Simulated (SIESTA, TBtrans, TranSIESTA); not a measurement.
# 1 layer of MgO(001) between V(100) leads: electron transport, first of a series, part 4 of 5

How does the conductance change along a series of junctions, the first being 1 layer of MgO(001) between V(100) leads? The current runs along the third cell vector; the first and last atoms are layers of the leads.

SIESTA 5.4.2, TranSIESTA 5.4.2 and TBtrans 5.4.2; PBE, numerical atomic orbitals (SZP), PseudoDojo norm-conserving files converted to PSML; Green functions with half-infinite leads (the session's first sound run).

So far, conductance (G₀): step 4 (T(E) at 0 V, 19 atoms, case layers 1) 0.430; step 6 (20 atoms, case layers 2) 0.0569; step 8 (23 atoms, case layers 3) 0.00362; step 10 (24 atoms, case layers 4) 6.4e-4.

## 11. The junction at zero bias, 27 atoms, case layers 5

This step: PBE, numerical atomic orbitals (SZP), PseudoDojo norm-conserving files converted to PSML; open system by non-equilibrium Green functions (TranSIESTA 5.4.2).

System of this step: 5 layers of MgO(001) between V(100) leads. The cell holds 27 atoms: 17 V, 5 O and 5 Mg. Cell: a = 2.990 Å, b = 2.990 Å, c = 36.700 Å, α = 90.0°, β = 90.0°, γ = 90.0°. Regions: left electrode layer, 6 atoms (6 V); scattering region, 15 atoms (5 V, 5 O and 5 Mg); right electrode layer, 6 atoms (6 V). The structure's axis is c.

Changed here: layers 5.

File DEV.fdf:

```
SystemLabel DEV
NumberOfAtoms 27
NumberOfSpecies 3
%block ChemicalSpeciesLabel
  1 23 V
  2 8 O
  3 12 Mg
%endblock ChemicalSpeciesLabel
LatticeConstant 1.0 Ang
%block LatticeVectors
  2.990000 0.000000 0.000000
  0.000000 2.990000 0.000000
  0.000000 0.000000 36.700000
%endblock LatticeVectors
AtomicCoordinatesFormat Ang
%block AtomicCoordinatesAndAtomicSpecies
  0.000000 0.000000 0.747500 1
  1.495000 1.495000 2.242500 1
  0.000000 0.000000 3.737500 1
  1.495000 1.495000 5.232500 1
  0.000000 0.000000 6.727500 1
  1.495000 1.495000 8.222500 1
  0.000000 0.000000 9.717500 1
  1.495000 1.495000 11.212500 1
  1.495000 1.495000 13.362500 2
  0.000000 0.000000 13.362500 3
  0.000000 0.000000 15.482500 2
  1.495000 1.495000 15.482500 3
  1.495000 1.495000 17.602500 2
  0.000000 0.000000 17.602500 3
  0.000000 0.000000 19.722500 2
  1.495000 1.495000 19.722500 3
  1.495000 1.495000 21.842500 2
  0.000000 0.000000 21.842500 3
  1.495000 1.495000 23.992500 1
  0.000000 0.000000 25.487500 1
  1.495000 1.495000 26.982500 1
  0.000000 0.000000 28.477500 1
  1.495000 1.495000 29.972500 1
  0.000000 0.000000 31.467500 1
  1.495000 1.495000 32.962500 1
  0.000000 0.000000 34.457500 1
  1.495000 1.495000 35.952500 1
%endblock AtomicCoordinatesAndAtomicSpecies
XC.Functional GGA
XC.Authors PBE
PAO.BasisSize SZP
PAO.EnergyShift 0.01 Ry
PAO.SplitNorm 0.15
Mesh.Cutoff 300 Ry
ElectronicTemperature 300 K
Spin non-polarized
MaxSCFIterations 200
SCF.MustConverge true
SCF.DM.Tolerance 0.002
SCF.H.Tolerance 0.03 eV
TS.SCF.DM.Tolerance 0.0001
TS.SCF.H.Tolerance 2.205e-04 Ry
SCF.Mixer.Method Pulay
SCF.Mixer.Weight 0.05
SCF.Mixer.History 10
WriteMullikenPop 1
%block kgrid.MonkhorstPack
  10 0 0 0.0
  0 10 0 0.0
  0 0 2 0.0
%endblock kgrid.MonkhorstPack
%block TS.Elecs
  Left
  Right
%endblock TS.Elecs
%block TS.Elec.Left
  HS ELEC.TSHS
  DM-init bulk
  chemical-potential Left
  semi-inf-direction -A3
  electrode-position 1
  bulk true
  Eta 0.0001 eV
  Out-of-core true
  tbt.Out-of-core false
%endblock TS.Elec.Left
%block TS.Elec.Right
  HS ELEC.TSHS
  DM-init bulk
  chemical-potential Right
  semi-inf-direction +A3
  electrode-position end -1
  bulk true
  Eta 0.0001 eV
  Out-of-core true
  tbt.Out-of-core false
%endblock TS.Elec.Right
%block TS.ChemPots
  Left
  Right
%endblock TS.ChemPots
%block TS.ChemPot.Left
  mu V/2
  contour.eq
    begin
      C-Left
      T-Left
    end
%endblock TS.ChemPot.Left
%block TS.Contour.C-Left
  part circle
  from -100.0 eV + V/2 to -10 kT + V/2
  points 40
  method g-legendre
%endblock TS.Contour.C-Left
%block TS.Contour.T-Left
  part tail
  from prev to inf
  points 10
  method g-fermi
%endblock TS.Contour.T-Left
%block TS.ChemPot.Right
  mu -V/2
  contour.eq
    begin
      C-Right
      T-Right
    end
%endblock TS.ChemPot.Right
%block TS.Contour.C-Right
  part circle
  from -100.0 eV - V/2 to -10 kT - V/2
  points 40
  method g-legendre
%endblock TS.Contour.C-Right
%block TS.Contour.T-Right
  part tail
  from prev to inf
  points 10
  method g-fermi
%endblock TS.Contour.T-Right
TS.Elecs.Neglect.Principal true
TS.Contours.Eq.Pole 2.5 eV
%block TS.Contours.nEq
  neq
%endblock TS.Contours.nEq
%block TS.Contour.nEq.neq
  part line
  from -|V|/2 - 5 kT to |V|/2 + 5 kT
  delta 0.02 eV
  method mid-rule
%endblock TS.Contour.nEq.neq
Diag.ParallelOverK true
SaveElectrostaticPotential true
DM.UseSaveDM true
SolutionMethod transiesta
TS.Voltage 0 eV
TS.SCF.dQ.Converge false
TS.Contours.nEq.Eta 0.005 eV
```

Started as:

```
$ OMP_NUM_THREADS=1 mpirun -n 4 siesta DEV.fdf > s4.scf0.out
```

The program printed:

```text
[...]
initatomlists: Number of atoms, orbitals, and projectors:     27   306   411
siesta: k-grid: Number of k-points = 116
ts: Voltage                                         =    0.0000 Volts
Attempting to read DM, EDM from TSDE file... Failed...
Attempting to read DM from file... Failed...
InitMesh: MESH = 32 x 32 x 384 = 393216
[...]
iscf     Eharris(eV)        E_KS(eV)     FreeEng(eV)     dDmax    Ef(eV) dHmax(eV)
[...]
ts-scf:   23   -54663.584707   -54663.581930   -54663.581930  0.000223 -6.513572  0.016911
[...]
ts-scf:   25   -54663.606484   -54663.596108   -54663.596108  0.000085 -6.513572  0.005383
ts-q:   144.308    77.344     0.678    77.344     0.669 -0.945E-03
ts-scf:   26   -54663.603443   -54663.599809   -54663.599809  0.000023 -6.513572  0.002153
[...]
SCF Convergence by DM+H criterion
max |DM_out - DM_in|         :     0.0000229398
max |H_out - H_in|      (eV) :     0.0021532040
     Q(TS) - Q(dev)          :    -0.0009447487
SCF cycle converged after 26 iterations
Total charge                  [Q]  :    300.99906
Excess charge                [dQ]  : -9.44749E-04
siesta:         Total =  -44461.322579
siesta:         Fermi =      -6.513572
Job completed
```

It took 5.6 min on 4 MPI ranks of Arm Neoverse V1, shared host; peak memory 1 GiB.

The open region is not held to a fixed charge; it ends 9.4e-4 electron under neutrality, which is small. The largest force on an atom between the electrode layers and over 3 Å from them is 1.0 eV/Å, so this geometry lies well off its minimum at this level.

## 12. T(E) at 0 V, 27 atoms, case layers 5

This step: PBE, numerical atomic orbitals (SZP), PseudoDojo norm-conserving files converted to PSML; open system by non-equilibrium Green functions (TBtrans 5.4.2).

File TBT.fdf:

```
TS.Voltage 0 eV
%block TBT.k
  18 0 0 0.0
  0 18 0 0.0
  0 0 1 0.0
%endblock TBT.k
%block TBT.Contour.line
  from -1.02 eV to 1.02 eV
  delta 0.04 eV
  method mid-rule
%endblock TBT.Contour.line
TBT.T.Bulk true
TBT.DOS.Gf true
TBT.T.Eig 0
TBT.Elecs.Eta 0.0001 eV
%include DEV.fdf
```

Started as:

```
$ OMP_NUM_THREADS=1 mpirun -n 4 tbtrans TBT.fdf > s4.tbt0.out
```

The program printed:

```text
[set-up: chosen lines alone; mixer, timer, moment and ruler lines and repeats of a warning are left out throughout]
                           *  WELCOME TO TBtrans  *
reinit: Reading from file TBT.fdf
reinit: System Label: DEV
tbt: Number of transport k-points = 164
tbt: Electronic temperature (reference)             =  300.0000 K
tbt: No applied bias
tbt:           >> Electrodes <<
tbt: >> Left
tbt:   Chemical shift                               =    0.000000 eV
tbt:   Electronic temperature                       =  300.000000 K
[...]
tbt:   Chemical shift                               =    0.000000 eV
tbt:   Electronic temperature                       =  300.000000 K
tbt:   Electrode self-energy imaginary Eta          =  0.1000E-03 eV
ts:              >> TBtrans contour <<
 Left principal cell is perfect!
 Right principal cell is perfect!
Region (15): [A]-device
  [ 7 -- 21 ]
  [ 1 -- 6 ]
  [ 22 -- 27 ]
  [ 18 -- 21 ]
Region (3): [TRI] device region
tbt: [memory] sum of electrode and sparse: 7.364 MB
tbt: Estimated file size of DEV.TBT.nc: 9.869 MB
[...]
Currents (ensure entire Fermi function window):
Left -> Right, V [V] / I [A]:  0.00000     V /  0.00000     A
Left -> Right, V [V] / P [W]:  0.00000     V /  0.00000     W
```

Elapsed: 1.9 min, on 4 MPI ranks; peak memory 0.2 GiB.

One spin. The transmission by energy, zero at the Fermi level:

```
energy (eV)  transmission
     -1.000        1.2e-5
     -0.960       0.00323
     -0.920        1.2e-5
     -0.800        1.1e-5
     -0.720        5.2e-5
     -0.600        5.4e-5
     -0.520        2.0e-5
     -0.440        1.4e-5
     -0.320        2.3e-5
     -0.240        2.0e-5
     -0.160        2.1e-5
     -0.040        6.7e-5
      0.000        8.8e-5
      0.040        7.7e-5
      0.120       0.00951
      0.160        4.6e-4
      0.240       0.00157
      0.320       0.00869
      0.400        0.0108
      0.440        1.3e-4
      0.520        8.6e-4
      0.600       0.00220
      0.720        0.0199
      0.800       0.00495
      0.920       0.00637
      1.000        0.0168
```

The conductance is 1.6e-4 G0, 3.7e-4 times that of the case layers 1. That is a thermal mean; T at the Fermi level itself gives 8.8e-5 G0, and T(E) is not smooth near it. One point of the energy grid, at +0.12 eV, carries about 64 % of the thermally weighted sum, so the grid doesn't resolve T(E) there and the value is uncertain. Per area that is a resistance of 7.17 Ω µm².

## 13. Self-consistent junction, 0 V, 28 atoms, case layers 6

This step: PBE, numerical atomic orbitals (SZP), PseudoDojo norm-conserving files converted to PSML; open system by non-equilibrium Green functions (TranSIESTA 5.4.2).

System of this step: 6 layers of MgO(001) between V(100) leads. The cell holds 28 atoms: 16 V, 6 O and 6 Mg. Cell: a = 2.990 Å, b = 2.990 Å, c = 37.325 Å, α = 90.0°, β = 90.0°, γ = 90.0°. Regions: left electrode layer, 6 atoms (6 V); scattering region, 16 atoms (4 V, 6 O and 6 Mg); right electrode layer, 6 atoms (6 V). The structure's axis is c.

Changed here: layers 6.

DEV.fdf: that of step 11 with these lines changed.

```diff
@@ -1,3 +1,3 @@
 SystemLabel DEV
-NumberOfAtoms 27
+NumberOfAtoms 28
 NumberOfSpecies 3
@@ -12,3 +12,3 @@
   0.000000 2.990000 0.000000
-  0.000000 0.000000 36.700000
+  0.000000 0.000000 37.325000
 %endblock LatticeVectors
@@ -34,11 +34,12 @@
   0.000000 0.000000 21.842500 3
-  1.495000 1.495000 23.992500 1
-  0.000000 0.000000 25.487500 1
-  1.495000 1.495000 26.982500 1
-  0.000000 0.000000 28.477500 1
-  1.495000 1.495000 29.972500 1
-  0.000000 0.000000 31.467500 1
-  1.495000 1.495000 32.962500 1
-  0.000000 0.000000 34.457500 1
-  1.495000 1.495000 35.952500 1
+  0.000000 0.000000 23.962500 2
+  1.495000 1.495000 23.962500 3
+  0.000000 0.000000 26.112500 1
+  1.495000 1.495000 27.607500 1
+  0.000000 0.000000 29.102500 1
+  1.495000 1.495000 30.597500 1
+  0.000000 0.000000 32.092500 1
+  1.495000 1.495000 33.587500 1
+  0.000000 0.000000 35.082500 1
+  1.495000 1.495000 36.577500 1
 %endblock AtomicCoordinatesAndAtomicSpecies
```

Started as:

```
$ OMP_NUM_THREADS=1 mpirun -n 4 siesta DEV.fdf > s5.scf0.out
```

The program printed:

```text
[...]
initatomlists: Number of atoms, orbitals, and projectors:     28   310   414
siesta: k-grid: Number of k-points = 116
ts: Voltage                                         =    0.0000 Volts
Attempting to read DM, EDM from TSDE file... Failed...
Attempting to read DM from file... Failed...
InitMesh: MESH = 32 x 32 x 400 = 409600
[...]
iscf     Eharris(eV)        E_KS(eV)     FreeEng(eV)     dDmax    Ef(eV) dHmax(eV)
[...]
ts-scf:   14   -54723.807558   -54723.816119   -54723.816119  0.000061 -6.538741  0.010419
[...]
ts-scf:   16   -54723.806547   -54723.806572   -54723.806572  0.000132 -6.538741  0.003207
ts-q:   147.298    77.344     0.678    77.344     0.678 -0.293E-02
ts-scf:   17   -54723.799067   -54723.802910   -54723.802910  0.000016 -6.538741  0.001205
[...]
SCF Convergence by DM+H criterion
max |DM_out - DM_in|         :     0.0000162229
max |H_out - H_in|      (eV) :     0.0012048104
     Q(TS) - Q(dev)          :    -0.0029276313
SCF cycle converged after 17 iterations
Total charge                  [Q]  :    303.99707
Excess charge                [dQ]  : -2.92763E-03
siesta:         Total =  -44521.525680
siesta:         Fermi =      -6.538741
Job completed
```

The job ended after 4.5 min (4 MPI ranks; peak memory 1 GiB).

The open region is not held to a fixed charge; it ends 0.0029 electron under neutrality, which is small. The largest force on an atom between the electrode layers and over 3 Å from them is 1.0 eV/Å, so this geometry lies well off its minimum at this level.

## 14. T(E) at 0 V, 28 atoms, case layers 6

This step: PBE, numerical atomic orbitals (SZP), PseudoDojo norm-conserving files converted to PSML; open system by non-equilibrium Green functions (TBtrans 5.4.2).

TBT.fdf is that of step 12.

Started as:

```
$ OMP_NUM_THREADS=1 mpirun -n 4 tbtrans TBT.fdf > s5.tbt0.out
```

The program printed:

```text
[set-up: chosen lines alone; mixer, timer, moment and ruler lines and repeats of a warning are left out throughout]
                           *  WELCOME TO TBtrans  *
reinit: Reading from file TBT.fdf
reinit: System Label: DEV
tbt: Number of transport k-points = 164
tbt: Electronic temperature (reference)             =  300.0000 K
tbt: No applied bias
tbt:           >> Electrodes <<
tbt: >> Left
tbt:   Chemical shift                               =    0.000000 eV
tbt:   Electronic temperature                       =  300.000000 K
[...]
tbt:   Chemical shift                               =    0.000000 eV
tbt:   Electronic temperature                       =  300.000000 K
tbt:   Electrode self-energy imaginary Eta          =  0.1000E-03 eV
ts:              >> TBtrans contour <<
 Left principal cell is perfect!
 Right principal cell is perfect!
Region (16): [A]-device
  [ 7 -- 22 ]
  [ 1 -- 6 ]
  [ 23 -- 28 ]
  [ 18 -- 22 ]
Region (4): [TRI] device region
tbt: [memory] sum of electrode and sparse: 7.401 MB
tbt: Estimated file size of DEV.TBT.nc: 9.997 MB
[...]
Currents (ensure entire Fermi function window):
Left -> Right, V [V] / I [A]:  0.00000     V /  0.00000     A
Left -> Right, V [V] / P [W]:  0.00000     V /  0.00000     W
```

The job ended after 1.9 min (4 MPI ranks; peak memory 0.21 GiB).

One spin. The transmission by energy, zero at the Fermi level:

```csv
energy (eV),transmission
-1.000,3.3e-6
-0.960,8.5e-5
-0.880,2.2e-6
-0.840,2.5e-6
-0.800,3.1e-6
-0.720,7.6e-6
-0.680,4.8e-6
-0.640,6.6e-6
-0.560,5.1e-5
-0.520,8.4e-6
-0.440,3.1e-6
-0.400,6.0e-6
-0.360,4.6e-6
-0.280,1.3e-5
-0.240,5.6e-6
-0.200,5.9e-6
-0.120,5.6e-6
-0.080,6.8e-6
-0.040,9.9e-6
0.000,1.1e-5
0.040,1.5e-5
0.080,4.0e-5
0.120,0.00300
0.200,2.8e-4
0.240,6.9e-4
0.280,0.00321
0.320,0.0106
0.360,0.00212
0.400,0.00185
0.440,6.9e-5
0.520,5.5e-4
0.560,0.00104
0.640,0.00440
0.680,0.0207
0.720,0.0137
0.800,0.00467
0.840,0.00522
0.880,0.0118
0.960,0.0174
1.000,0.0165
```

The conductance is 3.6e-5 G0, 8.5e-5 times that of the case layers 1. That is a thermal mean; T at the Fermi level itself gives 1.1e-5 G0. The thermopower is negative, since T(E) rises through the Fermi level. One point of the energy grid, at +0.12 eV, carries about 77 % of the thermally weighted sum, so the grid doesn't resolve T(E) there and the value is uncertain. Per area that is a resistance of 31.6 Ω µm².

## 15. The junction at zero bias, 31 atoms, case layers 7

This step: PBE, numerical atomic orbitals (SZP), PseudoDojo norm-conserving files converted to PSML; open system by non-equilibrium Green functions (TranSIESTA 5.4.2).

System of this step: 7 layers of MgO(001) between V(100) leads. The cell holds 31 atoms: 17 V, 7 O and 7 Mg. Its edges and angles: a = 2.990 Å, b = 2.990 Å, c = 40.940 Å, α = 90.0°, β = 90.0°, γ = 90.0°. Regions: left electrode layer, 6 atoms (6 V); scattering region, 19 atoms (5 V, 7 O and 7 Mg); right electrode layer, 6 atoms (6 V). The structure's axis is c.

Changed here: layers 7.

DEV.fdf: that of step 13 with these lines changed.

```diff
@@ -1,3 +1,3 @@
 SystemLabel DEV
-NumberOfAtoms 28
+NumberOfAtoms 31
 NumberOfSpecies 3
@@ -12,3 +12,3 @@
   0.000000 2.990000 0.000000
-  0.000000 0.000000 37.325000
+  0.000000 0.000000 40.940000
 %endblock LatticeVectors
@@ -36,10 +36,13 @@
   1.495000 1.495000 23.962500 3
-  0.000000 0.000000 26.112500 1
-  1.495000 1.495000 27.607500 1
-  0.000000 0.000000 29.102500 1
-  1.495000 1.495000 30.597500 1
-  0.000000 0.000000 32.092500 1
-  1.495000 1.495000 33.587500 1
-  0.000000 0.000000 35.082500 1
-  1.495000 1.495000 36.577500 1
+  1.495000 1.495000 26.082500 2
+  0.000000 0.000000 26.082500 3
+  1.495000 1.495000 28.232500 1
+  0.000000 0.000000 29.727500 1
+  1.495000 1.495000 31.222500 1
+  0.000000 0.000000 32.717500 1
+  1.495000 1.495000 34.212500 1
+  0.000000 0.000000 35.707500 1
+  1.495000 1.495000 37.202500 1
+  0.000000 0.000000 38.697500 1
+  1.495000 1.495000 40.192500 1
 %endblock AtomicCoordinatesAndAtomicSpecies
```

Started as:

```
$ OMP_NUM_THREADS=1 mpirun -n 4 siesta DEV.fdf > s6.scf0.out
```

The program printed:

```text
[...]
initatomlists: Number of atoms, orbitals, and projectors:     31   340   453
siesta: k-grid: Number of k-points = 116
ts: Voltage                                         =    0.0000 Volts
Attempting to read DM, EDM from TSDE file... Failed...
Attempting to read DM from file... Failed...
InitMesh: MESH = 32 x 32 x 432 = 442368
[...]
iscf     Eharris(eV)        E_KS(eV)     FreeEng(eV)     dDmax    Ef(eV) dHmax(eV)
[...]
ts-scf:   26   -58798.886155   -58798.886927   -58798.886927  0.000015 -6.512813  0.005245
[...]
ts-scf:   28   -58798.887420   -58798.888889   -58798.888889  0.000021 -6.512813  0.003539
ts-q:   176.308    77.344     0.678    77.344     0.669 -0.100E-02
ts-scf:   29   -58798.892538   -58798.890700   -58798.890700  0.000019 -6.512813  0.001502
[...]
SCF Convergence by DM+H criterion
max |DM_out - DM_in|         :     0.0000194023
max |H_out - H_in|      (eV) :     0.0015015598
     Q(TS) - Q(dev)          :    -0.0010000910
SCF cycle converged after 29 iterations
Total charge                  [Q]  :    332.99900
Excess charge                [dQ]  : -1.00009E-03
siesta:         Total =  -48596.613470
siesta:         Fermi =      -6.512813
Job completed
```

Elapsed: 6.9 min, on 4 MPI ranks; peak memory 1.1 GiB.

The open region is not held to a fixed charge; it ends 0.001 electron under neutrality, which is small. The largest force on an atom between the electrode layers and over 3 Å from them is 1.0 eV/Å, so this geometry lies well off its minimum at this level.

(Continued in part 5 of 5.)

[Logs are printed without paths, hosts, clocks, repeated set-up lines and the standing remarks that a program may print on its own settings, such as how far it seeks lower states.]

[Hosts, paths, dates, database ids (printed as entryN), source tags and the programs' standing remarks are cut or masked in the printed files.]

[The hand estimate by Mott's formula is printed only where it lies within 25 % of the full integral.]
